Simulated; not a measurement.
# HfN/AlN/NbN: conductance against the thickness of the layer

Wanted: T(E), the conductance and its decay constant for HfN/AlN/NbN. The lower electrode is HfN rock salt(111), the upper one NbN rock salt(111); the barrier is AlN wurtzite(0001) (whole bilayers). In the first transport cell, after relaxation, the nearest pair of electrode and barrier is N–Al at 2.53 Å, at a slant, at the lower face and Nb–N at 2.09 Å, along the normal, at the upper one. All share a net of side 3.13 Å, which strains the lower electrode by -2.3 %, the upper one by +0.1 % and the barrier by +0.0 %, against typed lattice constants near PBE's. The first steps treat the bulk electrodes alone.

Method: PBE DFT, plane waves, PAW files, in the first sound run; inputs show where later runs differ.

## Step 1: The structure

It takes space group R-3m (No. 166, trigonal). Conventional cell: a = 3.130 Å, b = 3.130 Å, c = 7.972 Å, α = 90.00°, β = 90.00°, γ = 120.00°. Nearest to Hf lie 6 N at 2.24 Å. N has 6 Hf at 2.24 Å nearest. Farther neighbours and most contacts between anions are not listed.

Coordinates:

```cif
data_structure
_symmetry_space_group_name_H-M 'R-3m:H'
_symmetry_Int_Tables_number 166
_cell_length_a 3.1300
_cell_length_b 3.1300
_cell_length_c 7.9717
_cell_angle_alpha 90.000
_cell_angle_beta 90.000
_cell_angle_gamma 120.000
_cell_volume 67.63
loop_
_atom_site_label
_atom_site_type_symbol
_atom_site_symmetry_multiplicity
_atom_site_Wyckoff_symbol
_atom_site_fract_x
_atom_site_fract_y
_atom_site_fract_z
_atom_site_occupancy
Hf1 Hf 3 a 0.00000 0.00000 0.00000 1
N1 N 3 b 0.33333 0.66667 0.16667 1
```

## Step 2: Layer spacing of the electrode, electrode HfN rock salt(111)

The electrode is held to the junction's net and relaxed along the normal; its spacing is used for the ideal lead layers.

Input file input.yaml:

```yaml
crystal:
  lattice:
    - [3.13, 0.0, 0.0]
    - [-1.565, 2.7106595138, 0.0]
    - [0.0, 0.0, 7.9716912426]
  atoms:
    - { symbol: Hf, position: [0.0, 0.0, 0.0] }
    - { symbol: "N", position: [0.3333333333, 0.6666666667, 0.1666666667] }
    - { symbol: Hf, position: [0.6666666667, 0.3333333333, 0.3333333333] }
    - { symbol: "N", position: [0.0, 0.0, 0.5] }
    - { symbol: Hf, position: [0.3333333333, 0.6666666667, 0.6666666667] }
    - { symbol: "N", position: [0.6666666667, 0.3333333333, 0.8333333333] }
kpoints:
  mp_grid: { grid: [12, 12, 4] }
scf:
  occupations: { method: fermi_dirac, width: 0.1 }
  max_iter: 150
hamiltonian:
  xc: pbe
relax:
  f_tol: 0.01
  max_steps: 40
  cell: { fix: [a, b, angles] }
```

Launch:

```
dft run input.yaml --threads 4 --pin off --max-ram 12288MiB --backend cpu --events-out ev --progress --plain --runs-dir out
```

Numbers of over 12 decimals in the logs are rounded to 6 here.

The log of the run:

```text
Engine: dft, aarch64-unknown-linux-gnu
Pseudopotentials: kind: paw
Pseudopotential: Hf, paw, valence charge 26, recommended cutoff 420 eV (normal), Hf.paw
Pseudopotential: N, paw, valence charge 5, recommended cutoff 420 eV (normal), N.paw
Functional definition: PBE
  parameter kappa = 0.804
  parameter beta = 0.066725
  exchange = pbe_x(kappa = kappa, mu = beta*pi^2/3)
  correlation = pbe_c(beta = beta)
Crystal: 6 atoms, lattice volume = 67.635 Å³
Basis set: ecut = 420 eV, 1299 PW (Γ), exchange–correlation on 48×48×108 points (8 copies of the dense FFT grid, shifted against one another)
Bands: 56, of which v1, the nominal top of the filled ones, is band 47 counted from 1 (46 counted from 0)
Symmetry: 36 space group operations
Space group: R-3m (ITA 166), of the structure as read, at distance tolerance 4.1e-5 Å
k-points: 69 of 576
Non-local potential: Hf, projectors of the file, l = 0: 3, l = 1: 2, l = 2: 2, l = 3: 3
Non-local potential: N, projectors of the file, l = 0: 2, l = 1: 2, l = 2: 1
PAW form: soft (Blöchl's): semilocal exchange-correlation on the pseudo side does not see the compensation charge
PAW one-centre angular grid: Hf, 590 points (default); XC on 64 Gauss nodes
PAW one-centre angular grid: N, 110 points (default); XC on 64 Gauss nodes
Initial density: superposition of atomic densities (neutral atoms: chi_scale 0, normalization atom), corrected by the library's trained network
Initial wavefunctions: pseudopotential atomic-orbital guess
Functional: x = pbe(κ = 0.804, μ = 0.219515), c = pbe(β = 0.066725)
SCF iter   1: F=—  HF=-48325.944344 eV  |F-HF|=—  |Δ(HF+E_count)|=         —  Δρ=5.27e-3  dr2=2.19e-2  ethr=1.77e-3  ⟨swp⟩=5.0  Hψ=11674  notcnv=0  defer=3
preconditioner: auto → Kerker (q_TF=auto, 2.877 Å⁻¹)  [metal: Δε(μ)=0.054 eV  Ē_g=18.196 eV  σ=0.100 eV  W_gap=0.13  n_scr=36 (ndim 8)  ℏωp=42.1 eV  f_vac=0.000  D(μ)=1.66/eV (n_scr^D=4)]
SCF iter   2: F=—  HF=-48325.939111 eV  |F-HF|=—  |Δ(HF+E_count)|=   5.23e-3  Δρ=1.50e-3  dr2=1.20e-3  ethr=2.35e-5  ⟨swp⟩=2.0  Hψ=6746  notcnv=0  defer=6
SCF iter   3: F=—  HF=-48325.938672 eV  |F-HF|=—  |Δ(HF+E_count)|=   4.39e-4  Δρ=7.83e-4  dr2=2.53e-4  ethr=1.29e-6  ⟨swp⟩=2.0  Hψ=5988  notcnv=0  defer=6
SCF iter   4: F=—  HF=-48325.938618 eV  |F-HF|=—  |Δ(HF+E_count)|=   5.37e-5  Δρ=3.46e-4  dr2=3.33e-5  ethr=2.72e-7  ⟨swp⟩=2.0  Hψ=6968  notcnv=0  defer=6
SCF iter   5: F=—  HF=-48325.938574 eV  |F-HF|=—  |Δ(HF+E_count)|=   4.41e-5  Δρ=6.81e-5  dr2=1.22e-6  ethr=3.58e-8  ⟨swp⟩=2.3  Hψ=6658  notcnv=0  defer=6
SCF iter   6: F=—  HF=-48325.938574 eV  |F-HF|=—  |Δ(HF+E_count)|=   2.58e-7  Δρ=1.22e-5  dr2=6.78e-8  ethr=1.08e-10  ⟨swp⟩=4.6  Hψ=19232  notcnv=0
SCF iter   7: F=-48325.938574 eV  HF=-48325.938574 eV  |F-HF|=3.42e-9  |Δ(HF+E_count)|=   8.24e-9  Δρ=3.03e-6  dr2=5.49e-9  ethr=7.29e-11  ⟨swp⟩=4.6  Hψ=14197  notcnv=0
SCF 1 converged in 7 iterations: F = -48325.938574 eV  dr2 = 5.49e-9
  greatest PAW one-centre occupation: 0.998 electrons in one spin orbital (limit 2), on the Hf atom at site 4 (counted from 0), in its partial waves of l = 0
relax step   1: F+E_penalty+E_count = -48325.93857393 eV  Δ(F+E_penalty+E_count) = +0.000e0 eV  max|allowed force component| = 4.731e-28 eV/Å  Δτ_max = 0.0000 Å  P = +12.231 GPa  Ω = 67.635 Å³  fix = [a, b, alpha, beta, gamma]  reactions: a +15.483, b +15.483 GPa  (7 SCF iters, dr2 threshold 1.00e-7 eV, accepted)
Crystal: 6 atoms, lattice volume = 69.022 Å³
Basis set: ecut = 420 eV, 1359 PW (Γ), exchange–correlation on 48×48×108 points (8 copies of the dense FFT grid, shifted against one another)
Initial density: handed on by an earlier stage of this run
Initial wavefunctions: those handed on with the density
iter 1 solved again at ethr=9.43e-6 eV; its pass at ethr=3.10e-3 eV (dr2=8.77e-3 eV) is discarded
SCF iter   1: F=—  HF=-48325.944633 eV  |F-HF|=—  |Δ(HF+E_count)|=         —  Δρ=3.60e-3  dr2=8.61e-3  ethr=9.43e-6  ⟨swp⟩=1.2  Hψ=17566  notcnv=0
preconditioner: auto → Kerker (q_TF=auto, 2.867 Å⁻¹)  [metal: Δε(μ)=0.042 eV  Ē_g=18.146 eV  σ=0.100 eV  W_gap=0.10  n_scr=36 (ndim 8)  ℏωp=41.7 eV  f_vac=0.000  D(μ)=1.63/eV (n_scr^D=4)]
SCF iter   2: F=—  HF=-48325.942739 eV  |F-HF|=—  |Δ(HF+E_count)|=   1.89e-3  Δρ=1.32e-3  dr2=1.14e-3  ethr=9.25e-6  ⟨swp⟩=2.0  Hψ=6161  notcnv=0
SCF iter   3: F=—  HF=-48325.942525 eV  |F-HF|=—  |Δ(HF+E_count)|=   2.14e-4  Δρ=6.40e-4  dr2=3.07e-4  ethr=1.23e-6  ⟨swp⟩=2.4  Hψ=6525  notcnv=0
SCF iter   4: F=—  HF=-48325.942388 eV  |F-HF|=—  |Δ(HF+E_count)|=   1.37e-4  Δρ=2.97e-4  dr2=5.65e-5  ethr=3.30e-7  ⟨swp⟩=2.0  Hψ=7078  notcnv=0
SCF iter   5: F=—  HF=-48325.942318 eV  |F-HF|=—  |Δ(HF+E_count)|=   6.98e-5  Δρ=1.04e-4  dr2=3.88e-6  ethr=6.07e-8  ⟨swp⟩=2.0  Hψ=7084  notcnv=0
SCF iter   6: F=—  HF=-48325.942321 eV  |F-HF|=—  |Δ(HF+E_count)|=   2.67e-6  Δρ=2.76e-5  dr2=4.49e-7  ethr=6.45e-10  ⟨swp⟩=4.9  Hψ=15511  notcnv=0
SCF iter   7: F=-48325.942321 eV  HF=-48325.942321 eV  |F-HF|=3.04e-8  |Δ(HF+E_count)|=   2.14e-7  Δρ=8.02e-6  dr2=3.46e-8  ethr=4.83e-10  ⟨swp⟩=4.6  Hψ=14145  notcnv=0
SCF 2 converged in 7 iterations: F = -48325.942321 eV  dr2 = 3.46e-8
relax step   2: F+E_penalty+E_count = -48325.94232065 eV  Δ(F+E_penalty+E_count) = -3.747e-3 eV  max|allowed force component| = 3.417e-27 eV/Å  Δτ_max = 0.0000 Å  P = +6.129 GPa  Ω = 69.022 Å³  energy of the carried Pulay correction = -4.431e-3 eV  fix = [a, b, alpha, beta, gamma]  reactions: a +11.051, b +11.051 GPa  (7 SCF iters, dr2 threshold 6.00e-7 eV, accepted)
Crystal: 6 atoms, lattice volume = 68.476 Å³
Basis set: ecut = 420 eV, 1335 PW (Γ), exchange–correlation on 48×48×108 points (8 copies of the dense FFT grid, shifted against one another)
iter 1 solved again at ethr=1.38e-6 eV; its pass at ethr=3.10e-3 eV (dr2=1.28e-3 eV) is discarded
SCF iter   1: F=—  HF=-48325.950944 eV  |F-HF|=—  |Δ(HF+E_count)|=         —  Δρ=1.39e-3  dr2=1.25e-3  ethr=1.38e-6  ⟨swp⟩=2.1  Hψ=16946  notcnv=0
preconditioner: auto → Kerker (q_TF=auto, 2.871 Å⁻¹)  [metal: Δε(μ)=0.022 eV  Ē_g=18.164 eV  σ=0.100 eV  W_gap=0.05  n_scr=36 (ndim 8)  ℏωp=41.9 eV  f_vac=0.000  D(μ)=1.65/eV (n_scr^D=4)]
SCF iter   2: F=—  HF=-48325.950671 eV  |F-HF|=—  |Δ(HF+E_count)|=   2.72e-4  Δρ=5.19e-4  dr2=1.71e-4  ethr=1.34e-6  ⟨swp⟩=2.0  Hψ=6167  notcnv=0
SCF iter   3: F=—  HF=-48325.950580 eV  |F-HF|=—  |Δ(HF+E_count)|=   9.17e-5  Δρ=2.46e-4  dr2=4.48e-5  ethr=1.84e-7  ⟨swp⟩=2.9  Hψ=7193  notcnv=0
SCF iter   4: F=—  HF=-48325.950574 eV  |F-HF|=—  |Δ(HF+E_count)|=   5.46e-6  Δρ=1.09e-4  dr2=7.41e-6  ethr=4.82e-8  ⟨swp⟩=2.0  Hψ=7077  notcnv=0
SCF iter   5: F=-48325.950564 eV  HF=-48325.950564 eV  |F-HF|=1.58e-7  |Δ(HF+E_count)|=   1.00e-5  Δρ=4.04e-5  dr2=5.86e-7  ethr=6.45e-10  ⟨swp⟩=3.8  Hψ=18380  notcnv=0
SCF 3 converged in 5 iterations: F = -48325.950564 eV  dr2 = 5.86e-7
relax step   3: F+E_penalty+E_count = -48325.95056431 eV  Δ(F+E_penalty+E_count) = -8.244e-3 eV  max|allowed force component| = 2.520e-26 eV/Å  Δτ_max = 0.0000 Å  P = +8.449 GPa  Ω = 68.476 Å³  energy of the carried Pulay correction = -2.698e-3 eV  fix = [a, b, alpha, beta, gamma]  reactions: a +12.718, b +12.718 GPa  (5 SCF iters, dr2 threshold 6.00e-7 eV, accepted)
[...]
relax step   4: F+E_penalty+E_count = -48325.95061127 eV  Δ(F+E_penalty+E_count) = -4.695e-5 eV  max|allowed force component| = 3.075e-28 eV/Å  Δτ_max = 0.0000 Å  P = +8.508 GPa  Ω = 68.463 Å³  energy of the carried Pulay correction = -2.655e-3 eV  fix = [a, b, alpha, beta, gamma]  reactions: a +12.761, b +12.761 GPa  (5 SCF iters, dr2 threshold 2.03e-8 eV, accepted)
[...]
relax step   5: F+E_penalty+E_count = -48325.95349192 eV  Δ(F+E_penalty+E_count) = -2.881e-3 eV  max|allowed force component| = 3.789e-29 eV/Å  Δτ_max = 0.0000 Å  P = +8.559 GPa  Ω = 68.463 Å³  fix = [a, b, alpha, beta, gamma]  reactions: a +12.786, b +12.786 GPa  stress off target by 1.05e-1 GPa on what of the cell is left free  SCF on the basis re-selected at this cell (its energy is not comparable with the rows above)  (6 SCF iters)
[...]
relax step   6: F+E_penalty+E_count = -48325.95344970 eV  Δ(F+E_penalty+E_count) = +4.222e-5 eV  max|allowed force component| = 4.101e-28 eV/Å  Δτ_max = 0.0000 Å  P = +8.494 GPa  Ω = 68.478 Å³  energy of the carried Pulay correction = -4.731e-5 eV  fix = [a, b, alpha, beta, gamma]  reactions: a +12.739, b +12.739 GPa  (4 SCF iters, dr2 threshold 2.74e-8 eV, accepted)
iter 1 solved again at ethr=1.39e-8 eV; its pass at ethr=3.10e-3 eV (dr2=1.29e-5 eV) is discarded
SCF iter   1: F=—  HF=-48325.953535 eV  |F-HF|=—  |Δ(HF+E_count)|=         —  Δρ=3.31e-6  dr2=6.10e-9  ethr=1.39e-8  ⟨swp⟩=4.1  Hψ=24883  notcnv=0
SCF iter   2: F=—  HF=-48325.953469 eV  |F-HF|=—  |Δ(HF+E_count)|=   6.61e-5  Δρ=1.41e-6  dr2=1.50e-9  ethr=6.56e-12  ⟨swp⟩=3.5  Hψ=9952  notcnv=0
SCF iter   3: F=—  HF=-48325.953469 eV  |F-HF|=—  |Δ(HF+E_count)|=  6.04e-10  Δρ=9.78e-7  dr2=8.12e-10  ethr=1.62e-12  ⟨swp⟩=2.1  Hψ=6027  notcnv=0
SCF iter   4: F=—  HF=-48325.953469 eV  |F-HF|=—  |Δ(HF+E_count)|=  1.24e-10  Δρ=3.23e-7  dr2=6.53e-11  ethr=1.00e-12  ⟨swp⟩=2.0  Hψ=7074  notcnv=0
SCF iter   5: F=-48325.953469 eV  HF=-48325.953469 eV  |F-HF|=7.28e-12  |Δ(HF+E_count)|=  1.46e-11  Δρ=1.54e-7  dr2=5.92e-12  ethr=1.00e-12  ⟨swp⟩=5.1  Hψ=14682  notcnv=0
SCF 7 converged in 5 iterations: F = -48325.953469 eV  dr2 = 5.92e-12
relax step   7: F+E_penalty+E_count = -48325.95346892 eV  Δ(F+E_penalty+E_count) = -1.922e-5 eV  max|allowed force component| = 1.115e-28 eV/Å  Δτ_max = 0.0000 Å  P = +8.494 GPa  Ω = 68.478 Å³  fix = [a, b, alpha, beta, gamma]  reactions: a +12.739, b +12.739 GPa  stress off target by 4.60e-3 GPa on what of the cell is left free  SCF on the basis re-selected at this cell (its energy is not comparable with the rows above)  (5 SCF iters)
basis re-selected at this cell: Δ(F+E_penalty+E_count) = -1.922e-5 eV, ΔP = +0.001 GPa vs the last step (what re-selecting the basis moved, of the pressure what is left beyond the Pulay correction that the steps carried, after the strain that the cell walked since its last selection, with what the two solves' SCF thresholds leave and, on support functions, any second-order correction that the steps lacked; it is no m [...]
SCF converged after 5 iterations
Free energy (F): -48325.953469 eV
Harris-Foulkes:  -48325.953469 eV  (|F-HF|=7.28e-12)
Internal energy: -48325.898674 eV  (E = F + TS)
E sigma→0 (E₀):  -48325.926072 eV
Entropy (-TS):   -0.054794 eV (-9.132 meV/atom)
Fermi energy:    24.095124 eV
--- Per-component energies (eV) ---
  E_band       = 570.489586
  E_kinetic    = 1674.441735
  E_local      = -14077.026126  (includes V_loc(G=0)·N_el)
  E_nonlocal   = -3594.769096
  E_hartree    = 6696.325495
  E_xc         = -1086.330620
  E_vxc        = -1036.396348  (∫ρ·V_xc dr)
  E_paw        = -21165.100740  (= ΣΔE_a)
  E_vpaw       = 4211.588297  (= ΣTr[D̂ρ^β])
  E_aug_tail   = 0.000287  (compensation charges beyond the density's cutoff)
  E_ewald      = -16773.439609
  E_smearing   = -0.054794  (= −TS)
  E_closure    = -0.000000  (closes the sum)
  Σ components = -48325.953469   (vs F -48325.953469, Δ=0.00e0)
--- Forces (eV/Å), atoms counted from 1 ---
  atom   1  Hf     0.00000000     0.00000000    -0.00000000
  atom   2  N     -0.00000000     0.00000000     0.00000000
  atom   3  Hf    -0.00000000    -0.00000000    -0.00000000
  atom   4  N      0.00000000     0.00000000     0.00000000
  atom   5  Hf     0.00000000     0.00000000    -0.00000000
  atom   6  N     -0.00000000     0.00000000     0.00000000
  max |Σ_I F_I| component: 2.69e-28 eV/Å
--- Stress (GPa, compression-positive) ---
       12.738964      -0.000000       0.000000
        0.000000      12.738964       0.000000
       -0.000000       0.000000       0.004603
  P = ⅓ Tr σ = 8.4942 GPa (84.942 kbar)
--- Relaxed structure (5 steps of the walk, 5 accepted, 2 SCFs on fresh bases) ---
  F+E_penalty+E_count = -48325.95346892 eV   max|allowed force component| = 1.115e-28 eV/Å   (the final SCF, on the basis selected at the relaxed cell)
  cell:  # Å, volume = 68.4778 Å³
    - [3.130000, 0, 0]
    - [-1.565000, 2.710660, 0]
    - [0, 0, 8.071055]
  atoms:
    - { symbol: Hf, position: [0, 0, 0] }
    - { symbol: N, position: [0.333333, 0.666667, 0.166667] }
    - { symbol: Hf, position: [0.666667, 0.333333, 0.333333] }
    - { symbol: N, position: [0, 0, 0.500000] }
    - { symbol: Hf, position: [0.333333, 0.666667, 0.666667] }
    - { symbol: N, position: [0.666667, 0.333333, 0.833333] }
```

Wall time 23 s (4 threads of Arm Neoverse V1, shared host); peak memory 0.54 GiB.

This run has no spin polarisation although its electron count is odd.

Step by step:

| step | energy less that of the first step (eV) | largest force component (eV/Å) | pressure (GPa) | volume (Å³) |
| --- | --- | --- | --- | --- |
| 1 | 0.0000 | 0.0000 | 12.23 | 67.63 |
| 2 | -0.0037 | 0.0000 | 6.13 | 69.02 |
| 3 | -0.0120 | 0.0000 | 8.45 | 68.48 |
| 4 | -0.0120 | 0.0000 | 8.51 | 68.46 |
| 5* | -0.0149 | 0.0000 | 8.56 | 68.46 |
| 6 | -0.0149 | 0.0000 | 8.49 | 68.48 |
| 7* | -0.0149 | 0.0000 | 8.49 | 68.48 |

Relaxation steps marked * repeat the geometry before them on a plane-wave basis chosen anew for their cell, so energy and pressure can jump there.

The run keeps the 36 symmetry operations that it works with, so distortions that break them were not tested.

| conventional cell, symmetrised | before | after | change |
| --- | --- | --- | --- |
| a (Å) | 3.130 | 3.130 | -0.0 % |
| b (Å) | 3.130 | 3.130 | -0.0 % |
| c (Å) | 7.972 | 8.071 | +1.2 % |
| volume (Å³/atom) | 11.27 | 11.41 | +1.2 % |

Final coordinates:

```xyz
6
Lattice="3.1300 0.0000 0.0000 -1.5650 2.7107 0.0000 0.0000 0.0000 8.0711" Properties=species:S:1:pos:R:3 pbc="T T T"
Hf    0.0000    0.0000    0.0000
N     0.0000    1.8071    1.3452
Hf    1.5650    0.9036    2.6904
N     0.0000    0.0000    4.0355
Hf    0.0000    1.8071    5.3807
N     1.5650    0.9036    6.7259
```

Numbers from this step:

| Item | Value |
| --- | --- |
| free energy | -48325.9535 eV |
| Fermi energy | 24.10 eV |
| pressure | 8.494 GPa |

(Part 1 of 7 ends here.)

[Logs are printed without paths, hosts, clocks, repeated set-up lines and the standing remarks that a program may print on its own settings, such as how far it seeks lower states.]

[Hosts, paths, dates, database ids (printed as entryN), source tags and the programs' standing remarks are cut or masked in the printed files.]
